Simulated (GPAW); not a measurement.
**Screening of a field by Cl-SiC-Cl chair monolayer**

Aim: the dipole that a field along the normal induces in Cl-SiC-Cl chair monolayer.

Method: GPAW, PAW setups; layer in a repeated cell with vacuum, relaxation of atoms and in-plane cell, in the first sound run; inputs show where later runs differ, in GPAW 26.7.0.

**1. The starting structure**

The cell holds 4 atoms: 2 Cl, 1 C and 1 Si. Its edges and angles: a = 3.086 Å, b = 3.086 Å, c = 18.533 Å, α = 90.0°, β = 90.0°, γ = 120.0°. Vacuum lies along c.

**2. Relaxing the atoms**

The atoms are relaxed first, since the surface dipole, and with it the work function, follows the positions of the outer layers.

run.py reads:

```python
import json
import numpy as np
from ase import Atoms
from ase.filters import FrechetCellFilter
from ase.optimize import BFGS
from gpaw import GPAW, PW

slab = Atoms(
    ['Cl', 'C', 'Si', 'Cl'],
    positions=[
        [1.54275, 0.89071, 7.00000],
        [1.54275, 0.89071, 8.78000],
        [-0.00000, 1.78141, 9.40333],
        [-0.00000, 1.78141, 11.53333]],
    cell=[[3.0855, 0.0, 0.0], [-1.54275, 2.67212, 0.0], [0.0, 0.0, 18.5333]],
    pbc=[True, True, True])

slab.calc = GPAW(mode=PW(600), xc='PBE', kpts={'size': (12, 12, 1), 'gamma': True},
                 occupations={'name': 'fermi-dirac', 'width': 0.05}, nbands='200%',
                 convergence={'density': 1e-05}, maxiter=200,
                 symmetry={'tolerance': 1e-3}, txt='slab.txt')
result = {}
# The in-plane cell is free; stress needs a cell that repeats along all three vectors
path = []
opt = BFGS(FrechetCellFilter(slab, mask=[1, 1, 0, 0, 0, 1]), maxstep=0.2)
opt.attach(lambda: path.append((slab.get_potential_energy(), slab.positions.tolist(), slab.get_forces().tolist())))
result['relaxed'] = bool(opt.run(fmax=0.02, steps=45))
result['path'] = path
result['cell'] = slab.cell.tolist()
print('in-plane lattice', slab.cell.cellpar().round(4)[[0, 1, 5]])
energy = slab.get_potential_energy()
fermi = slab.calc.get_fermi_level()
v = slab.calc.get_electrostatic_potential().mean((0, 1)) - fermi
n = slab.calc.get_pseudo_density().mean((0, 1))
L = slab.cell[2, 2]
z = np.arange(len(v)) * L / len(v)
low, high = slab.positions[:, 2].min(), slab.positions[:, 2].max()
below, above = np.interp([low - 4.8, high + 4.8], z, v)
slopes = [np.interp(x, z, np.gradient(v, z)) for x in (low - 4.8, high + 4.8)]
eps = np.array([[slab.calc.get_eigenvalues(k, s) for k in range(len(slab.calc.get_ibz_k_points()))]
                for s in range(slab.calc.get_number_of_spins())]) - fermi
top, bottom = eps[eps < 0].max(), eps[eps > 0].min()
dipole = slab.get_dipole_moment()[2]
print(f'energy {energy:.4f} eV, Fermi level {fermi:.4f} eV, dipole {dipole:.5f} e A')
print(f'potential 4.8 A off the faces, from the Fermi level: lower {below:.4f} eV, upper {above:.4f} eV')
print(f'slope of the potential there: lower {slopes[0]:.5f}, upper {slopes[1]:.5f} eV/A')
print(f'nearest levels on the mesh: {top:.4f} and {bottom:.4f} eV')
print('magnetic moment', round(slab.get_magnetic_moment(), 3))
result.update(energy=energy, fermi=fermi, dipole=dipole, below=below, above=above, slopes=slopes, edges=[top, bottom],
              z=z.tolist(), v=v.tolist(), n=n.tolist(), positions=slab.positions.tolist(),
              forces=slab.get_forces(apply_constraint=False).tolist(), moments=slab.get_magnetic_moments().tolist())
json.dump(result, open('result.json', 'w'))
```

On the command line:

```bash
OMP_NUM_THREADS=1 OPENBLAS_NUM_THREADS=1 python run.py
```

What it wrote:

```text
Step          Energy          fmax
BFGS:    0      -18.757285        1.690223
BFGS:    1      -18.886187        1.480736
BFGS:    2      -19.094188        1.575455
BFGS:    3      -19.164552        1.216290
BFGS:    4      -19.238896        0.444124
BFGS:    5      -19.243866        0.291880
BFGS:    6      -19.246128        0.104889
BFGS:    7      -19.246410        0.069054
BFGS:    8      -19.246574        0.044353
BFGS:    9      -19.246668        0.024212
BFGS:   10      -19.246709        0.010335
in-plane lattice [  3.2791   3.2791 120.    ]
energy -19.2467 eV, Fermi level -0.4047 eV, dipole -0.01320 e A
potential 4.8 A off the faces, from the Fermi level: lower 4.3903 eV, upper 4.4525 eV
slope of the potential there: lower -0.01385, upper -0.01385 eV/A
nearest levels on the mesh: -1.1779 and 1.0545 eV
magnetic moment 0.0
```

Wall time 3.2 min (1 thread of INTEL XEON PLATINUM 8581C at 2.30GHz (Emerald Rapids), shared host); peak memory 0.34 GiB.

This step gave:

```
dipole along the normal                    : -0.01320 e·Å
levels nearest the Fermi level on the mesh : -1.178, 1.054 eV from the Fermi level
```

The electrostatic potential energy of an electron (without an applied field's), less the Fermi level, planar mean by z:

```
z (Å)  electrostatic potential energy of an electron (without an applied field's), less the Fermi level, planar mean (eV)
  0.0                                                                                                                4.42
  0.5                                                                                                                4.41
  1.0                                                                                                                4.41
  1.5                                                                                                                4.40
  2.0                                                                                                                4.39
  2.5                                                                                                                4.39
  3.0                                                                                                                4.38
  3.5                                                                                                                4.37
  4.0                                                                                                                4.36
  4.5                                                                                                                4.35
  5.0                                                                                                                4.32
  5.5                                                                                                                4.15
  6.0                                                                                                                3.15
  6.5                                                                                                               -2.83
  7.0                                                                                                               -16.6
  7.5                                                                                                               -4.72
  8.0                                                                                                              -0.130
  8.5                                                                                                               -6.75
  9.0                                                                                                               -17.6
  9.5                                                                                                               -15.6
 10.0                                                                                                               -5.21
 10.5                                                                                                               0.109
 11.0                                                                                                               -5.30
 11.5                                                                                                               -16.5
 12.0                                                                                                               -2.12
 12.5                                                                                                                3.36
 13.0                                                                                                                4.31
 13.5                                                                                                                4.46
 14.0                                                                                                                4.48
 14.5                                                                                                                4.48
 15.0                                                                                                                4.47
 15.5                                                                                                                4.46
 16.0                                                                                                                4.46
 16.5                                                                                                                4.45
 17.0                                                                                                                4.44
 17.5                                                                                                                4.44
 18.0                                                                                                                4.43
```

Table of pseudo valence density, planar mean by z:

```
z (Å)  pseudo valence density, planar mean (e/Å³)
  3.5                                      1.0e-5
  4.0                                      6.2e-5
  4.5                                      3.8e-4
  5.0                                     0.00233
  5.5                                      0.0146
  6.0                                      0.0885
  6.5                                       0.389
  7.0                                       0.499
  7.5                                       0.409
  8.0                                       0.224
  8.5                                       0.370
  9.0                                       0.576
  9.5                                       0.330
 10.0                                       0.193
 10.5                                       0.221
 11.0                                       0.447
 11.5                                       0.479
 12.0                                       0.362
 12.5                                      0.0841
 13.0                                      0.0141
 13.5                                     0.00229
 14.0                                      3.8e-4
 14.5                                      6.3e-5
 15.0                                      1.0e-5
```

The relaxation lowered the energy of the cell by 0.489 eV (energies extrapolated to zero smearing; the optimiser's log prints free energies). The largest force left on a free atom is 0.010 eV/Å.

**3. The slab's potential**

With the geometry fixed, the planar mean of the potential gives the vacuum level on each side.

This step: GPAW, PAW setups; slab in vacuum (GPAW 26.7.0).

The cell differs from the one that the last finished run ended in (c 18.533 → 18.438 Å).

Changes to run.py since step 2:

```diff
@@ -3,4 +3,2 @@
 from ase import Atoms
-from ase.filters import FrechetCellFilter
-from ase.optimize import BFGS
 from gpaw import GPAW, PW
@@ -10,22 +8,15 @@
     positions=[
-        [1.54275, 0.89071, 7.00000],
-        [1.54275, 0.89071, 8.78000],
-        [-0.00000, 1.78141, 9.40333],
-        [-0.00000, 1.78141, 11.53333]],
-    cell=[[3.0855, 0.0, 0.0], [-1.54275, 2.67212, 0.0], [0.0, 0.0, 18.5333]],
-    pbc=[True, True, True])
+        [1.63957, 0.94661, 7.00000],
+        [1.63957, 0.94661, 8.83647],
+        [0.00000, 1.89320, 9.38648],
+        [0.00000, 1.89320, 11.43777]],
+    cell=[[3.27913, -0.0, 0.0], [-1.63957, 2.83981, 0.0], [0.0, 0.0, 18.4378]],
+    pbc=[True, True, False])
 
-slab.calc = GPAW(mode=PW(600), xc='PBE', kpts={'size': (12, 12, 1), 'gamma': True},
+slab.calc = GPAW(mode=PW(500), xc='PBE', kpts={'size': (12, 12, 1), 'gamma': True},
                  occupations={'name': 'fermi-dirac', 'width': 0.05}, nbands='200%',
                  convergence={'density': 1e-05}, maxiter=200,
+                 poissonsolver={'dipolelayer': 'xy'},
                  symmetry={'tolerance': 1e-3}, txt='slab.txt')
 result = {}
-# The in-plane cell is free; stress needs a cell that repeats along all three vectors
-path = []
-opt = BFGS(FrechetCellFilter(slab, mask=[1, 1, 0, 0, 0, 1]), maxstep=0.2)
-opt.attach(lambda: path.append((slab.get_potential_energy(), slab.positions.tolist(), slab.get_forces().tolist())))
-result['relaxed'] = bool(opt.run(fmax=0.02, steps=45))
-result['path'] = path
-result['cell'] = slab.cell.tolist()
-print('in-plane lattice', slab.cell.cellpar().round(4)[[0, 1, 5]])
 energy = slab.get_potential_energy()
```

What it wrote:

```text
energy -19.2215 eV, Fermi level -0.5084 eV, dipole -0.00920 e A
potential 4.8 A off the faces, from the Fermi level: lower 4.4568 eV, upper 4.6357 eV
slope of the potential there: lower 0.00003, upper -0.00004 eV/A
nearest levels on the mesh: -1.0563 and 1.1772 eV
magnetic moment 0.0
```

Run time: 19 s. Hardware: 1 thread; peak memory 0.22 GiB.

This step gave:

```
dipole along the normal                    : -0.009200 e·Å
levels nearest the Fermi level on the mesh : -1.056, 1.177 eV from the Fermi level
upper work function                        : 4.636 eV
lower work function                        : 4.457 eV
upper ionisation energy                    : 5.692 eV
```

Table of electrostatic potential energy of an electron (without an applied field's), less the Fermi level, planar mean by z:

z (Å), electrostatic potential energy of an electron (without an applied field's), less the Fermi level, planar mean (eV) and a bar from the least value:
```
        0        4.5 ##############################
        1        4.5 ##############################
        2        4.5 ##############################
        3        4.5 ##############################
        4        4.5 ##############################
        5        4.4 ##############################
        6        3.2 ############################
        7      -16.6 #
        8        0.0 ########################
        9      -17.5 
       10       -4.8 #################
       11       -5.6 ################
       12       -1.7 #####################
       13        4.5 ##############################
       14        4.6 ##############################
       15        4.6 ##############################
       16        4.6 ##############################
       17        4.6 ##############################
       18        4.6 ##############################
```

The pseudo valence density, planar mean by z:

```
z (Å)  pseudo valence density, planar mean (e/Å³)
  3.5                                      1.2e-5
  4.0                                      6.3e-5
  4.5                                      4.0e-4
  5.0                                     0.00236
  5.5                                      0.0157
  6.0                                      0.0967
  6.5                                       0.399
  7.0                                       0.501
  7.5                                       0.403
  8.0                                       0.224
  8.5                                       0.378
  9.0                                       0.569
  9.5                                       0.326
 10.0                                       0.190
 10.5                                       0.225
 11.0                                       0.453
 11.5                                       0.483
 12.0                                       0.351
 12.5                                      0.0789
 13.0                                      0.0135
 13.5                                     0.00216
 14.0                                      3.5e-4
 14.5                                      6.1e-5
 15.0                                      1.1e-5
```

The layer is gapped, so the Fermi level lies somewhere inside the gap, set by smearing and numerics, and these work functions are no property of the material; the band edges below the vacuum level are. The potential is flat to 3.6e-5 eV/Å where it is read, so the vacuum is wide enough.

**4. Field on**

A uniform field along the normal polarises the slab; the atoms stay fixed, so this is the electronic response alone.

Changes to run.py since step 3:

```diff
@@ -4,2 +4,3 @@
 from gpaw import GPAW, PW
+from gpaw.external import ConstantElectricField
 
@@ -19,2 +20,3 @@
                  poissonsolver={'dipolelayer': 'xy'},
+                 external=ConstantElectricField(-0.2, [0, 0, 1]),
                  symmetry={'tolerance': 1e-3}, txt='slab.txt')
```

What it wrote:

```text
energy -19.2292 eV, Fermi level -0.3390 eV, dipole -0.06685 e A
potential 4.8 A off the faces, from the Fermi level: lower 3.7273 eV, upper 5.0263 eV
slope of the potential there: lower 0.00003, upper -0.00003 eV/A
nearest levels on the mesh: -1.1887 and 1.0367 eV
magnetic moment 0.0
```

Wall time 53 s (1 thread); peak memory 0.4 GiB.

This step gave:

| Quantity | Value |
| --- | --- |
| dipole along the normal | -0.06685 e·Å |
| levels nearest the Fermi level on the mesh | -1.189, 1.037 eV from the Fermi level |
| potential below the slab, the applied field's own ramp left out | 3.727 eV from the Fermi level |
| potential above the slab, the applied field's own ramp left out | 5.026 eV from the Fermi level |

The electrostatic potential energy of an electron (without an applied field's), less the Fermi level, planar mean by z:

z (Å), electrostatic potential energy of an electron (without an applied field's), less the Fermi level, planar mean (eV) and a bar from the least value:
```
        0        4.4 #############################
        1        3.7 ############################
        2        3.7 ############################
        3        3.7 ############################
        4        3.7 ############################
        5        3.7 ############################
        6        2.5 ###########################
        7      -17.2 #
        8       -0.4 #######################
        9      -17.7 
       10       -4.9 #################
       11       -5.4 ################
       12       -1.4 ######################
       13        4.8 ##############################
       14        5.0 ##############################
       15        5.0 ##############################
       16        5.0 ##############################
       17        5.0 ##############################
       18        5.0 ##############################
```

Force by atom:

```
atom  x (eV/Å)  y (eV/Å)  z (eV/Å)   size
 Cl1     0.000     0.000     0.030  0.030
  C2     0.000     0.000     0.013  0.013
 Si3     0.000     0.000    -0.107  0.107
 Cl4     0.000     0.000     0.065  0.065
```

The dipole is now -0.0668 e Å, against -0.0092 in the run without a field.

(Part 1 of 3 ends here.)

[Logs are printed without paths, hosts, clocks, repeated set-up lines and the standing remarks that a program may print on its own settings, such as how far it seeks lower states.]

[Hosts, paths, dates, database ids (printed as entryN), source tags and the programs' standing remarks are cut or masked in the printed files.]
